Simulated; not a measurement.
## AgSb2 (built on the sites of a database entry of Sb2Au): from the cell to its phonons

Symmetry: Fm-3m, No. 225, cubic system. Conventional cell: a = 6.708 Å, b = 6.708 Å, c = 6.708 Å, α = 90.00°, β = 90.00°, γ = 90.00°. Nearest to Sb lie 4 Ag at 2.90 Å. Ag has 8 Sb at 2.90 Å nearest. Farther neighbours are not listed.

- method: DFT LDA, scalar-relativistic, plane waves, PAW
- program: unnamed code
- settings of one run: cutoff 420 eV, 10×10×10 k-mesh, 2×2×2 q-mesh, Methfessel-Paxton occupations, smearing width 0.15 eV
- cost: 2 runs, 1.9 min in all on 4 threads of Arm Neoverse V1, shared host (the runs of this entry)
- notes: The structure was built from a prototype and need not be the compound’s stable phase. The program’s warnings: eigensolver not converged. With no gap, or one that is small against the smearing, the frequencies hang on the k mesh and the smearing, most of all near Kohn anomalies. The phonon runs are without spin polarisation, although the cell has an odd electron count. Spin-orbit coupling is left out, which can matter for the heavy elements here. A phonon run warned that its eigensolver left some bands unconverged in a pass. The starting cell was built on a prototype and not taken from a measurement, so the phase need not exist. These are harmonic frequencies at zero temperature: anharmonic shifts, linewidths and thermal expansion are left out.
- space group (within 0.01 Å): Fm-3m
- volume per atom: 25.2 Å³
- electronic character: no gap on this mesh
- highest optical mode at the zone centre (no LO-TO term): 109 cm⁻¹
- lowest optical zone-centre mode: 82.1 cm⁻¹
- lowest mode on the q mesh (acoustic modes at Γ apart): 33.3 cm⁻¹
- highest frequency on the path or at a solved wavevector: 125 cm⁻¹
- zero-point energy per atom: 15.4 meV
- heat capacity at 300 K: 24.6 J/(mol atoms K)
- vibrational entropy at 300 K: 50.4 J/(mol atoms K)
- Debye temperature (second moment): 164 K
- imaginary modes on the 2×2×2 q mesh: none

The structure is a minimum as far as tested: no mode is imaginary at the 3 irreducible wavevectors of the 2×2×2 mesh, and the softest away from the acoustic zeros lies at 33 cm⁻¹. The optical modes at Γ span 82 to 109 cm⁻¹.

[Hosts, paths, dates, database ids (printed as entryN), source tags and the programs' standing remarks are cut or masked in the printed files.]
